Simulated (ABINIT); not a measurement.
```
! title: MgSiSe3 (Pm-3m): phonons by linear response
! method: DFT LDA, scalar-relativistic, plane waves, HGH norm-conserving pseudopotentials
! program: ABINIT 10.8.3
! settings of one run: cutoff 30 Ha, 6×6×6 k-mesh, nonlocal form spherical harmonics, methfessel-paxton occupations, smearing width 0.01 Ha, tolvrs 1.00e-10, 2×2×2 q-mesh
! notes: The structure was built from a prototype and need not be the compound’s stable phase. The program’s warnings: Pseudopotential file pspxc: 1, not equal TO input ixc: 7 
 and ASR/=0 not allowed with q/=0 => ASR reset to 0 locally 
. The most unstable solved mode lies at q = (0.5, 0, 0), on the zone boundary, so the distortion that it points to doubles the cell. These are harmonic frequencies at zero temperature: anharmonic shifts and linewidths and thermal expansion are left out. The HGH files keep few electrons and have no core correction, which is cheap but rough for Mg. In a metal the frequencies hang on the k mesh and the smearing, most of all near Kohn anomalies.
! space group after relaxation: Pm-3m
! volume per atom: 21.6 Å³
! highest optical zone-centre mode (no LO-TO term): 258.7 cm⁻¹
! lowest optical zone-centre mode: -141.6 cm⁻¹
! q mesh: 2×2×2
! lowest mode on the q mesh (acoustic ones at the zone centre apart): -167.6 cm⁻¹
! imaginary modes on the q mesh: yes
CELL_PARAMETERS angstrom
4.75887 0.00000 0.00000
0.00000 4.75887 0.00000
0.00000 0.00000 4.75887
ATOMIC_POSITIONS crystal
Mg 0.00000 0.00000 0.00000
Si 0.50000 0.50000 0.50000
Se 0.50000 0.50000 0.00000
Se 0.50000 0.00000 0.50000
Se 0.00000 0.50000 0.50000
```

Measured cost of this study's runs, whether or not they are used above (ABINIT, LDA, MgSiSe3, 5 atoms), on shared hosts:

| run | k-mesh | cutoff | q-mesh | hardware | runs | wall time |
| --- | --- | --- | --- | --- | --- | --- |
| single point | 4×4×4 | 30 Ha | – | 4 MPI ranks of Arm Neoverse V1 | 1 | 9.8 s |
| relax cell and atoms | 4×4×4 | 31 Ha | – | 4 MPI ranks of Arm Neoverse V1 | 1 | 59 s |
| relax cell and atoms | 6×6×6 | 38 Ha | – | 4 MPI ranks of Arm Neoverse V1 | 1 | 96 s |
| single point | 6×6×6 | 30 Ha | – | 4 MPI ranks of Arm Neoverse V1 | 1 | 20 s |
| zone-centre linear response | 6×6×6 | 30 Ha | – | 4 MPI ranks of Arm Neoverse V1 | 1 | 3 min |
| zone-centre analysis | 6×6×6 | 30 Ha | – | 1 thread of Arm Neoverse V1 | 2 | 0.5 to 0.51 s each |
| phonons by linear response | 6×6×6 | 30 Ha | 2×2×2 | 4 MPI ranks of Arm Neoverse V1 | 1 | 48 min |
| phonon dispersion | 6×6×6 | 30 Ha | 2×2×2 | 1 thread of Arm Neoverse V1 | 1 | 0.53 s |
| phonon density of states | 6×6×6 | 30 Ha | 2×2×2 | 1 thread of Arm Neoverse V1 | 1 | 0.71 s |

Each time is that of one step. Some steps read the files of earlier runs, which need not all be listed here.

[Host names and launcher messages were left out of these logs when they were recorded.]

[Logs are printed without paths, hosts, clocks, repeated set-up lines and the standing remarks that a program may print on its own settings, such as how far it seeks lower states.]

[Hosts, paths, dates, database ids (printed as entryN), source tags and the programs' standing remarks are cut or masked in the printed files.]
